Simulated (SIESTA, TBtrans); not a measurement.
# 21 atomic layers of InAs(001), As-terminated, between W(100) leads (relaxed at zero bias, lead layers held): electron transport, part 2 of 3

Which level of theory is enough for the transmission of 21 atomic layers of InAs(001), As-terminated, between W(100) leads (relaxed at zero bias, lead layers held)? The current runs along the third cell vector; the first and last atoms are layers of the leads.

SIESTA 5.4.2 and TBtrans 5.4.2; PBE, numerical atomic orbitals (DZP), PseudoDojo norm-conserving files converted to PSML; other levels are named step by step (the session's first sound run).

So far. Step 2 (Relaxation with the leads held): The path lists 8 of the run's 9 geometries; the energy of the last one is missing from the table. From the first geometry to the last the energy changes by -1.35 eV. Step 3 (Bulk run of the lead): SIESTA lists orbital radii in bohr. The longest on the lead's atoms, 6.68 bohr, is 3.54 Å, so two such orbitals overlap up to 7.07 Å; the nearest atoms of layers two apart are 8.26 Å apart.

## 4. Self-consistent junction, 0 V, case PBE, DZP, periodic

This step: PBE, numerical atomic orbitals (DZP), PseudoDojo norm-conserving files converted to PSML; periodic run of the junction (SIESTA 5.4.2).

System of this step: 21 atomic layers of InAs(001), As-terminated, between W(100) leads as built, then relaxed. The cell holds 47 atoms: 26 W, 11 As and 10 In. Its edges and angles: a = 4.497 Å, b = 4.497 Å, c = 52.896 Å, α = 90.0°, β = 90.0°, γ = 90.0°. Regions: left electrode layer, 8 atoms (8 W); scattering region, 31 atoms (10 W, 11 As and 10 In); right electrode layer, 8 atoms (8 W). The structure's axis is c.

The junction runs as a periodic cell, and its Hamiltonian is saved for the transmission.

DEV.fdf reads:

```
SystemLabel DEV
NumberOfAtoms 47
NumberOfSpecies 3
%block ChemicalSpeciesLabel
  1 74 W
  2 33 As
  3 49 In
%endblock ChemicalSpeciesLabel
LatticeConstant 1.0 Ang
%block LatticeVectors
  4.497199 0.000000 0.000000
  0.000000 4.497199 0.000000
  0.000000 0.000000 52.895923
%endblock LatticeVectors
AtomicCoordinatesFormat Ang
%block AtomicCoordinatesAndAtomicSpecies
  0.000000 0.000000 0.795000 1
  2.248600 2.248600 0.795000 1
  2.248600 0.000000 2.385000 1
  0.000000 2.248600 2.385000 1
  0.000000 0.000000 3.975000 1
  2.248600 2.248600 3.975000 1
  2.248600 0.000000 5.565000 1
  0.000000 2.248600 5.565000 1
  0.000001 0.000001 7.138191 1
  2.248600 2.248600 7.216359 1
  2.248600 0.000000 8.724613 1
  0.000000 2.248600 8.677802 1
  0.000000 0.000000 10.115232 2
  2.248600 0.000000 12.035017 3
  2.248600 2.248600 13.582876 2
  0.000000 2.248600 15.127017 3
  0.000000 0.000000 16.614802 2
  2.248600 0.000000 18.119122 3
  2.248600 2.248600 19.610573 2
  0.000000 2.248600 21.125342 3
  0.000000 0.000000 22.632731 2
  2.248600 0.000000 24.146443 3
  2.248600 2.248600 25.658535 2
  0.000000 2.248600 27.162312 3
  -0.000000 0.000000 28.667903 2
  2.248600 0.000000 30.174466 3
  2.248600 2.248600 31.686477 2
  0.000000 2.248600 33.187639 3
  0.000000 0.000000 34.701779 2
  2.248600 0.000000 36.182373 3
  2.248600 2.248600 37.716566 2
  0.000000 2.248600 39.269484 3
  0.000000 0.000001 41.193327 2
  2.248600 0.000000 42.623941 1
  0.000000 2.248600 42.574400 1
  0.000000 0.000000 44.167164 1
  2.248601 2.248601 44.084766 1
  2.248600 0.000000 45.747800 1
  0.000000 2.248600 45.752992 1
  0.000000 0.000000 47.330923 1
  2.248600 2.248600 47.330923 1
  2.248600 0.000000 48.920923 1
  0.000000 2.248600 48.920923 1
  0.000000 0.000000 50.510923 1
  2.248600 2.248600 50.510923 1
  2.248600 0.000000 52.100923 1
  0.000000 2.248600 52.100923 1
%endblock AtomicCoordinatesAndAtomicSpecies
XC.Functional GGA
XC.Authors PBE
PAO.BasisSize DZP
PAO.EnergyShift 0.01 Ry
PAO.SplitNorm 0.15
Mesh.Cutoff 300 Ry
ElectronicTemperature 300 K
Spin non-polarized
MaxSCFIterations 200
SCF.MustConverge true
SCF.DM.Tolerance 0.0001
SCF.H.Tolerance 0.001 eV
SCF.Mixer.Method Pulay
SCF.Mixer.Weight 0.05
SCF.Mixer.History 10
WriteMullikenPop 1
%block kgrid.MonkhorstPack
  6 0 0 0.0
  0 6 0 0.0
  0 0 2 0.0
%endblock kgrid.MonkhorstPack
%block TS.Elecs
  Left
  Right
%endblock TS.Elecs
%block TS.Elec.Left
  HS ELEC.TSHS
  DM-init bulk
  chemical-potential Left
  semi-inf-direction -A3
  electrode-position 1
  bulk true
  Eta 0.0001 eV
  Out-of-core true
  tbt.Out-of-core false
%endblock TS.Elec.Left
%block TS.Elec.Right
  HS ELEC.TSHS
  DM-init bulk
  chemical-potential Right
  semi-inf-direction +A3
  electrode-position end -1
  bulk true
  Eta 0.0001 eV
  Out-of-core true
  tbt.Out-of-core false
%endblock TS.Elec.Right
%block TS.ChemPots
  Left
  Right
%endblock TS.ChemPots
%block TS.ChemPot.Left
  mu V/2
  contour.eq
    begin
      C-Left
      T-Left
    end
%endblock TS.ChemPot.Left
%block TS.Contour.C-Left
  part circle
  from -100.0 eV + V/2 to -10 kT + V/2
  points 40
  method g-legendre
%endblock TS.Contour.C-Left
%block TS.Contour.T-Left
  part tail
  from prev to inf
  points 10
  method g-fermi
%endblock TS.Contour.T-Left
%block TS.ChemPot.Right
  mu -V/2
  contour.eq
    begin
      C-Right
      T-Right
    end
%endblock TS.ChemPot.Right
%block TS.Contour.C-Right
  part circle
  from -100.0 eV - V/2 to -10 kT - V/2
  points 40
  method g-legendre
%endblock TS.Contour.C-Right
%block TS.Contour.T-Right
  part tail
  from prev to inf
  points 10
  method g-fermi
%endblock TS.Contour.T-Right
TS.Elecs.Neglect.Principal true
TS.Contours.Eq.Pole 2.5 eV
%block TS.Contours.nEq
  neq
%endblock TS.Contours.nEq
%block TS.Contour.nEq.neq
  part line
  from -|V|/2 - 5 kT to |V|/2 + 5 kT
  delta 0.02 eV
  method mid-rule
%endblock TS.Contour.nEq.neq
Diag.ParallelOverK true
SaveElectrostaticPotential true
DM.UseSaveDM true
SolutionMethod diagon
TS.HS.Save true
```

On the command line:

```console
OMP_NUM_THREADS=1 mpirun -n 4 siesta DEV.fdf > periodic.scf0.out
```

Log:

```text
[set-up: chosen lines alone; mixer, timer, moment and ruler lines and repeats of a warning are left out throughout]
                           *  WELCOME TO SIESTA  *
reinit: Reading from file DEV.fdf
reinit: System Label: DEV
Semicore shell(s) with  8 electrons included in the valence for W
Semicore shell(s) with 10 electrons included in the valence for As
Semicore shell(s) with 10 electrons included in the valence for In
# WARNING: This information might be incomplete!
siesta: System type = bulk
initatomlists: Number of atoms, orbitals, and projectors:     47   872  1210
redata: Spin configuration                          = none
redata: Mesh Cutoff                                 =   300.0000 Ry
redata: Max. number of SCF Iter                     =      200
Total number of electrons:   659.000000
siesta: k-grid: Number of k-points = 46
Attempting to read DM from file... Failed...
InitMesh: MESH = 48 x 48 x 576 = 1327104
InitMesh: Mesh cutoff (required, used) =   300.000   314.848 Ry
[...]
iscf     Eharris(eV)        E_KS(eV)     FreeEng(eV)     dDmax    Ef(eV) dHmax(eV)
   scf:    1  -102821.318773  -103251.059068  -103251.091216  1.379081 -2.409017101.764523
   scf:    2    -4500.929640   -71953.158232   -71953.227993  1.569943 -4.059687**********
   scf:    3  -100407.190969  -103365.949908  -103365.982520  1.592815 -2.611763 67.842404
   scf:    4  -103451.705871  -103415.351922  -103415.387464  0.084285 -2.729050 41.132797
   scf:    5  -103435.145344  -103426.257372  -103426.294150  0.021552 -2.757420 31.001676
   scf:    6  -103440.774977  -103434.595996  -103434.632938  0.024481 -2.789436 21.198128
   scf:    7  -103447.735771  -103443.776267  -103443.812032  0.071962 -2.948193  6.025012
   scf:    8  -103445.479744  -103446.227959  -103446.261704  0.071217 -3.113848 12.384542
   scf:    9  -103453.211777  -103450.508266  -103450.542471  0.099460 -3.318214  3.589931
   scf:   10  -103445.872805  -103449.759843  -103449.792426  0.054447 -3.435267 11.289901
   scf:   11  -103450.955552  -103451.509731  -103451.543350  0.039968 -3.451257  5.149127
   scf:   12  -103452.197855  -103451.897883  -103451.932068  0.008947 -3.443782  4.124201
   scf:   13  -103451.765531  -103452.079711  -103452.114372  0.014309 -3.415686  3.017010
   scf:   14  -103452.302999  -103452.232090  -103452.266089  0.006140 -3.416330  0.838824
   scf:   15  -103452.089470  -103452.215304  -103452.249193  0.006787 -3.418158  1.569362
   scf:   16  -103452.265926  -103452.257355  -103452.291287  0.006591 -3.422037  0.333213
   scf:   17  -103452.256568  -103452.259152  -103452.293178  0.001667 -3.428889  0.261659
   scf:   18  -103452.262343  -103452.261049  -103452.295125  0.001128 -3.429338  0.126834
   scf:   19  -103452.261750  -103452.261560  -103452.295752  0.001167 -3.432821  0.082881
   scf:   20  -103452.262148  -103452.261889  -103452.296117  0.000657 -3.432676  0.049417
   scf:   21  -103452.262296  -103452.262201  -103452.296469  0.001091 -3.430497  0.056714
   scf:   22  -103452.262316  -103452.262287  -103452.296578  0.000381 -3.430474  0.014341
   scf:   23  -103452.262325  -103452.262308  -103452.296611  0.000174 -3.430422  0.016345
   scf:   24  -103452.262342  -103452.262328  -103452.296646  0.000273 -3.430176  0.010306
   scf:   25  -103452.262354  -103452.262344  -103452.296678  0.000397 -3.429984  0.003960
   scf:   26  -103452.262345  -103452.262345  -103452.296684  0.000193 -3.429930  0.003496
   scf:   27  -103452.262346  -103452.262346  -103452.296686  0.000057 -3.429883  0.001991
   scf:   28  -103452.262350  -103452.262348  -103452.296687  0.000040 -3.429838  0.001640
   scf:   29  -103452.262357  -103452.262353  -103452.296688  0.000077 -3.429718  0.001251
   scf:   30  -103452.262358  -103452.262355  -103452.296689  0.000047 -3.429637  0.000754
SCF Convergence by DM+H criterion
max |DM_out - DM_in|         :     0.0000465118
max |H_out - H_in|      (eV) :     0.0007540716
SCF cycle converged after 30 iterations
[...]
siesta: E_KS(eV) =          -103452.2624
[...]
Max    0.407123    constrained
[...]
siesta: Final energy (eV):
siesta:  Band Struct. =  -18390.828045
siesta:       Kinetic =   48557.207530
siesta:       Hartree =  241315.787941
siesta:         Edftu =       0.000000
siesta:       Eso     =       0.000000
siesta:    Ext. field =       0.000000
siesta:         Exch. =  -22791.501405
siesta:         Corr. =   -1479.851958
siesta:     Bulk bias =       0.000000
siesta:   Exch.-corr. =  -24271.353363
siesta:  Ion-electron = -533578.509793
siesta:       Ion-ion =  164524.605330
siesta:       Ekinion =       0.000000
siesta: D3 dispersion =       0.000000
siesta:         Total = -103452.262355
siesta:         Fermi =      -3.429637
[...]
WARNING: BASIS_ENTHALPY and BASIS_HARRIS_ENTHALPY files are deprecated. They will be removed in future releases.
[...]
Job completed
Job completed
```

Wall time 17 min (4 MPI ranks of Arm Neoverse V1, shared host); peak memory 2.1 GiB.

Numbers from this step:

- free energy: -103452.2967 eV
- Fermi energy: -3.430 eV
- orbitals: 872
- lead step: 0.05814 eV

This run is periodic; the leads' self-energies come in only at the next step. Counted from each run's Fermi level, the end layer's on-site energies lie 0.058 eV from those of the bulk electrode, a step that scatters a little. The largest force on an atom between the electrode layers is 0.40 eV/Å.

## 5. Transmission at zero bias, case PBE, DZP, periodic

This step: PBE, numerical atomic orbitals (DZP), PseudoDojo norm-conserving files converted to PSML; Hamiltonian of the periodic cell between leads' self-energies (TBtrans 5.4.2).

T(E) comes from the Green function of the saved Hamiltonian with both leads attached, energy by energy.

TBT.fdf reads:

```
TS.Voltage 0 eV
TBT.HS DEV.TSHS
%block TBT.k
  6 0 0 0.0
  0 6 0 0.0
  0 0 1 0.0
%endblock TBT.k
%block TBT.Contour.line
  from -1.02 eV to 1.02 eV
  delta 0.04 eV
  method mid-rule
%endblock TBT.Contour.line
TBT.T.Bulk true
TBT.DOS.Gf true
TBT.T.Eig 3
TBT.Elecs.Eta 0.0001 eV
%include DEV.fdf
```

On the command line:

```console
OMP_NUM_THREADS=1 mpirun -n 4 tbtrans TBT.fdf > periodic.tbt0.out
```

Log:

```text
[set-up: chosen lines alone; mixer, timer, moment and ruler lines and repeats of a warning are left out throughout]
                           *  WELCOME TO TBtrans  *
reinit: Reading from file TBT.fdf
reinit: System Label: DEV
tbt: Number of transport k-points = 20
tbt: Electronic temperature (reference)             =  300.0000 K
tbt: No applied bias
tbt:           >> Electrodes <<
tbt: >> Left
tbt:   Chemical shift                               =    0.000000 eV
tbt:   Electronic temperature                       =  300.000000 K
tbt:   Electrode self-energy imaginary Eta          =  0.1000E-03 eV
tbt: >> Right
tbt:   Chemical shift                               =    0.000000 eV
tbt:   Electronic temperature                       =  300.000000 K
tbt:   Electrode self-energy imaginary Eta          =  0.1000E-03 eV
ts:              >> TBtrans contour <<
 Left principal cell is perfect!
 Right principal cell is perfect!
Region (31): [A]-device
  [ 9 -- 39 ]
  [ 1 -- 8 ]
  [ 9 -- 14 ]
  [ 40 -- 47 ]
  [ 32 -- 39 ]
Region (6): [TRI] device region
tbt: [memory] sum of electrode and sparse: 24.605 MB
tbt: Estimated file size of DEV.TBT.nc: 3.426 MB
[...]
Currents (ensure entire Fermi function window):
Left -> Right, V [V] / I [A]:  0.00000     V /  0.00000     A
Left -> Right, V [V] / P [W]:  0.00000     V /  0.00000     W
```

It took 1.8 min on 4 MPI ranks; peak memory 0.29 GiB.

This step gave:

```yaml
transmission_at_the_fermi_level: 0.001268
open_channels_of_the_lead: 2.166
conductance: 0.002409 G₀
conductance_per_area: 9.23e11 S/m²
```

One spin. Table of transmission by energy, zero at the Fermi level:

| energy (eV) | transmission |
| --- | --- |
| -1.000 | 0.00172 |
| -0.920 | 0.00771 |
| -0.880 | 0.0797 |
| -0.800 | 0.00244 |
| -0.720 | 0.102 |
| -0.640 | 4.2e-4 |
| -0.600 | 5.6e-4 |
| -0.520 | 8.5e-5 |
| -0.440 | 8.9e-4 |
| -0.400 | 0.0152 |
| -0.360 | 0.00384 |
| -0.320 | 2.1e-4 |
| -0.240 | 4.5e-4 |
| -0.160 | 4.8e-4 |
| -0.120 | 0.00599 |
| -0.040 | 0.00375 |
| 0.000 | 0.00127 |
| 0.040 | 8.7e-4 |
| 0.120 | 5.4e-4 |
| 0.160 | 5.4e-4 |
| 0.240 | 0.00438 |
| 0.320 | 0.00694 |
| 0.360 | 0.0116 |
| 0.440 | 0.0338 |
| 0.520 | 0.0302 |
| 0.600 | 0.113 |
| 0.640 | 0.0986 |
| 0.680 | 0.172 |
| 0.720 | 0.157 |
| 0.800 | 0.0856 |
| 0.880 | 0.0572 |
| 0.920 | 0.101 |
| 1.000 | 0.161 |

At the mean Fermi level; k in fractions of b1, b2. Transmission by k:

| k1 | k2 | weight | t |
| --- | --- | --- | --- |
| -0.3333 | 0 | 0.05556 | 0.001848 |
| -0.1667 | 0 | 0.05556 | 0.009506 |
| 0 | 0 | 0.02778 | 1.03e-7 |
| 0.5 | 0 | 0.02778 | 3.39e-9 |
| -0.3333 | 0.1667 | 0.05556 | 1.27e-8 |
| -0.1667 | 0.1667 | 0.05556 | 1.99e-5 |
| 0 | 0.1667 | 0.05556 | 0.009009 |
| 0.1667 | 0.1667 | 0.05556 | 1.99e-5 |
| 0.3333 | 0.1667 | 0.05556 | 1.27e-8 |
| 0.5 | 0.1667 | 0.05556 | 5.63e-16 |
| -0.3333 | 0.3333 | 0.05556 | 2.09e-8 |
| -0.1667 | 0.3333 | 0.05556 | 1.03e-8 |
| 0 | 0.3333 | 0.05556 | 0.002413 |
| 0.1667 | 0.3333 | 0.05556 | 1.03e-8 |
| 0.3333 | 0.3333 | 0.05556 | 2.09e-8 |
| 0.5 | 0.3333 | 0.05556 | 1.51e-8 |
| -0.3333 | 0.5 | 0.05556 | 1.30e-8 |
| -0.1667 | 0.5 | 0.05556 | 3.67e-16 |
| 0 | 0.5 | 0.02778 | 6.46e-9 |
| 0.5 | 0.5 | 0.02778 | 2.63e-7 |

Mulliken DOS an atom, one spin over height of the atomic layer and energy from the Fermi level.

log10 of the mean of each cell in states/eV. Values, 12 rows by 16 columns:
```
-0.3 -0.7 -0.8 -0.9 -1.0 -1.2 -1.3 -1.4 -1.3 -1.2 -1.1 -1.0 -0.8 -0.8 -0.3  0.8
-0.4 -0.7 -0.8 -1.1 -1.2 -1.1 -1.2 -1.1 -1.1 -1.1 -1.2 -1.2 -0.9 -0.8 -0.4  0.4
-0.4 -0.7 -0.8 -1.0 -1.1 -1.0 -1.0 -0.9 -0.9 -1.0 -1.1 -1.1 -0.9 -0.8 -0.4  0.2
-0.4 -0.6 -0.9 -1.4 -1.5 -1.6 -1.6 -1.6 -1.6 -1.6 -1.5 -1.3 -1.1 -0.7 -0.4  0.1
-0.6 -0.8 -1.1 -1.5 -1.8 -2.0 -2.0 -2.3 -2.1 -2.0 -1.9 -1.7 -1.3 -0.9 -0.6 -0.2
-0.5 -0.7 -0.9 -1.4 -1.7 -2.1 -2.4 -2.7 -2.5 -2.3 -2.0 -1.5 -1.2 -0.8 -0.4 -0.3
-0.5 -0.7 -0.9 -1.2 -1.4 -1.6 -2.0 -2.5 -2.2 -1.8 -1.5 -1.2 -1.0 -0.9 -0.5 -0.3
-0.5 -0.6 -0.8 -1.4 -1.8 -2.1 -2.4 -2.8 -2.6 -2.2 -2.0 -1.4 -0.9 -0.7 -0.4 -0.3
-0.4 -0.7 -0.9 -1.3 -1.6 -2.1 -2.2 -2.2 -2.4 -2.3 -2.1 -1.7 -1.3 -1.1 -0.4 -0.2
-0.3 -0.7 -1.1 -1.7 -2.0 -2.2 -2.1 -2.0 -2.1 -2.2 -2.0 -1.7 -1.3 -0.9 -0.2  0.5
-0.5 -0.9 -1.3 -1.2 -1.1 -0.8 -0.7 -0.6 -0.8 -0.8 -0.9 -1.1 -1.3 -1.3 -0.4  0.8
-0.5 -0.9 -1.1 -1.2 -1.1 -1.1 -1.1 -1.2 -1.2 -1.2 -1.1 -1.1 -1.2 -1.2 -0.5  0.3
```
Columns: height of the atomic layer (Å) from 7.18 to 45.8 (not evenly spaced); rows upwards: energy from the Fermi level (eV) from -1 to 1.

One spin. Table of open channels of the lead by energy, zero at the Fermi level:

energy (eV), open channels of the lead and a bar from the least value:
```
   -1.000       2.72 #########
   -0.960       2.50 #######
   -0.880       2.72 #########
   -0.840       2.72 #########
   -0.800       2.72 #########
   -0.720       2.72 #########
   -0.680       2.83 ##########
   -0.640       2.72 #########
   -0.560       2.50 #######
   -0.520       2.50 #######
   -0.440       2.61 ########
   -0.400       2.39 ######
   -0.360       2.39 ######
   -0.280       2.17 ###
   -0.240       2.39 ######
   -0.200       2.28 #####
   -0.120       1.83 
   -0.080       2.05 ##
   -0.040       2.10 ###
    0.000       2.17 ###
    0.040       2.28 #####
    0.080       2.28 #####
    0.120       2.28 #####
    0.200       2.83 ##########
    0.240       2.83 ##########
    0.280       3.05 ############
    0.360       3.28 ###############
    0.400       3.61 ##################
    0.440       3.61 ##################
    0.520       3.61 ##################
    0.560       3.80 ####################
    0.640       4.05 #######################
    0.680       4.72 #############################
    0.720       4.55 ############################
    0.800       4.78 ##############################
    0.840       4.78 ##############################
    0.880       4.78 ##############################
    0.960       4.55 ############################
    1.000       4.55 ############################
```

One spin; device region. Density of states, device against energy, zero at the Fermi level; read off at these points:

| energy (eV) | density of states, device (states/eV) |
| --- | --- |
| -1.000 | 10.8 |
| -0.920 | 9.29 |
| -0.880 | 13.2 |
| -0.800 | 16.1 |
| -0.720 | 41.5 |
| -0.640 | 18.3 |
| -0.600 | 19.8 |
| -0.520 | 6.31 |
| -0.440 | 5.11 |
| -0.360 | 5.62 |
| -0.320 | 5.17 |
| -0.240 | 8.59 |
| -0.160 | 3.74 |
| -0.120 | 5.19 |
| -0.080 | 7.69 |
| -0.040 | 4.87 |
| 0.000 | 3.64 |
| 0.040 | 5.88 |
| 0.120 | 5.67 |
| 0.160 | 3.44 |
| 0.240 | 3.51 |
| 0.320 | 6.50 |
| 0.360 | 8.81 |
| 0.440 | 8.33 |
| 0.520 | 7.93 |
| 0.600 | 11.4 |
| 0.640 | 9.87 |
| 0.720 | 11.8 |
| 0.800 | 14.7 |
| 0.880 | 23.1 |
| 0.920 | 30.2 |
| 0.960 | 34.1 |
| 1.000 | 29.2 |

Eigenchannel transmission against energy, zero at the Fermi level:

| energy (eV) | channel 1 | channel 2 | channel 3 |
| --- | --- | --- | --- |
| -1.000 | 0.00153 | 1.9e-4 | 2.7e-7 |
| -0.920 | 0.00659 | 0.00112 | 4.9e-7 |
| -0.880 | 0.0730 | 0.00667 | 6.3e-7 |
| -0.800 | 0.00233 | 1.1e-4 | 6.9e-8 |
| -0.720 | 0.102 | 6.3e-5 | 2.0e-6 |
| -0.640 | 2.7e-4 | 1.5e-4 | 6.1e-8 |
| -0.600 | 3.3e-4 | 2.3e-4 | 1.0e-8 |
| -0.520 | 8.1e-5 | 3.3e-6 | 4.3e-7 |
| -0.440 | 8.9e-4 | 8.9e-7 | 3.4e-9 |
| -0.360 | 0.00384 | 4.0e-7 | 3.0e-9 |
| -0.320 | 2.1e-4 | 3.0e-7 | 2.6e-9 |
| -0.240 | 4.5e-4 | 1.6e-7 | 1.9e-9 |
| -0.160 | 4.8e-4 | 7.6e-8 | 1.4e-9 |
| -0.120 | 0.00599 | 1.1e-7 | 1.2e-9 |
| -0.040 | 0.00375 | 4.5e-8 | 4.3e-10 |
| 0.000 | 0.00127 | 3.3e-8 | 4.6e-10 |
| 0.040 | 8.7e-4 | 4.7e-8 | 8.6e-10 |
| 0.120 | 5.4e-4 | 4.0e-8 | 8.8e-10 |
| 0.160 | 5.4e-4 | 5.0e-8 | 7.6e-10 |
| 0.240 | 0.00417 | 2.1e-4 | 6.2e-10 |
| 0.320 | 0.00588 | 0.00106 | 5.5e-10 |
| 0.360 | 0.00902 | 0.00261 | 5.4e-10 |
| 0.440 | 0.0292 | 0.00462 | 5.7e-10 |
| 0.520 | 0.0224 | 0.00775 | 6.8e-10 |
| 0.600 | 0.0990 | 0.0143 | 9.8e-10 |
| 0.640 | 0.0807 | 0.0179 | 1.3e-9 |
| 0.720 | 0.140 | 0.0175 | 2.6e-9 |
| 0.800 | 0.0782 | 0.00734 | 6.4e-9 |
| 0.880 | 0.0384 | 0.0189 | 1.5e-8 |
| 0.920 | 0.0720 | 0.0290 | 2.2e-8 |
| 1.000 | 0.152 | 0.00838 | 2.9e-8 |

The conductance is 0.00241 G0. That is a thermal mean; T at the Fermi level itself gives 0.00127 G0. The layers next to the electrodes carry up to 6.2 times the density of states of their neighbours, as a mean over the energy window, which a clean join to the bulk electrodes would not give, so these densities of states aren't the junction's own. In two junctions of this kind that were run again with their own Hamiltonian in the electrode layers, the excess vanished and the conductance moved by 4 and 5 % (one of them with a smaller broadening too); single k-points can move more. A single transverse k-point gives 42 % of T at the Fermi level, so the value hangs on the mesh. By hand: With G0 = 2e²/h = 77.48 µS, G = 0.00241 × 77.48 µS = 0.187 µS, a resistance of 5.36 MΩ a cell. Per area that is a resistance of 1.08 Ω µm². The largest transmission lies at k = (-0.17, 0.00), 0.0095.

## 6. Self-consistent junction, 0 V, case basis SZP

This step: PBE, numerical atomic orbitals (SZP), PseudoDojo norm-conserving files converted to PSML; periodic run of the junction (SIESTA 5.4.2).

Changed here: basis SZP. A smaller basis is cheaper as a rule and a larger one more complete; the conductance shows what that is worth. The electrode was run again at this level first.

Edit DEV.fdf of step 4 so:

```diff
@@ -66,3 +66,3 @@
 XC.Authors PBE
-PAO.BasisSize DZP
+PAO.BasisSize SZP
 PAO.EnergyShift 0.01 Ry
```

On the command line:

```console
OMP_NUM_THREADS=1 mpirun -n 4 siesta DEV.fdf > szp.scf0.out
```

Log:

```text
[...]
initatomlists: Number of atoms, orbitals, and projectors:     47   632  1210
siesta: k-grid: Number of k-points = 46
Attempting to read DM from file... Failed...
InitMesh: MESH = 48 x 48 x 576 = 1327104
[...]
iscf     Eharris(eV)        E_KS(eV)     FreeEng(eV)     dDmax    Ef(eV) dHmax(eV)
[...]
scf:   26  -103444.248700  -103444.248702  -103444.278226  0.000091 -3.422054  0.004680
   scf:   27  -103444.248713  -103444.248708  -103444.278229  0.000106 -3.421729  0.001194
   scf:   28  -103444.248711  -103444.248709  -103444.278230  0.000019 -3.421692  0.001088
   scf:   29  -103444.248717  -103444.248713  -103444.278230  0.000028 -3.421646  0.000973
[...]
SCF Convergence by DM+H criterion
max |DM_out - DM_in|         :     0.0000278637
max |H_out - H_in|      (eV) :     0.0009729395
SCF cycle converged after 29 iterations
siesta:         Total = -103444.248713
siesta:         Fermi =      -3.421646
Job completed
```

Wall time 8.4 min (4 MPI ranks); peak memory 1.7 GiB.

Numbers from this step:

* free energy: -103444.2782 eV
* Fermi energy: -3.422 eV
* orbitals: 632
* lead step: 0.06159 eV

Counted from each run's Fermi level, the end layer's on-site energies lie 0.062 eV from those of the bulk electrode, a step that scatters a little. The largest force on an atom between the electrode layers is 0.44 eV/Å.

[end of part 2 of 3]

[Logs are printed without paths, hosts, clocks, repeated set-up lines and the standing remarks that a program may print on its own settings, such as how far it seeks lower states.]

[Hosts, paths, dates, database ids (printed as entryN), source tags and the programs' standing remarks are cut or masked in the printed files.]

[The hand estimate by Mott's formula is printed only where it lies within 25 % of the full integral.]
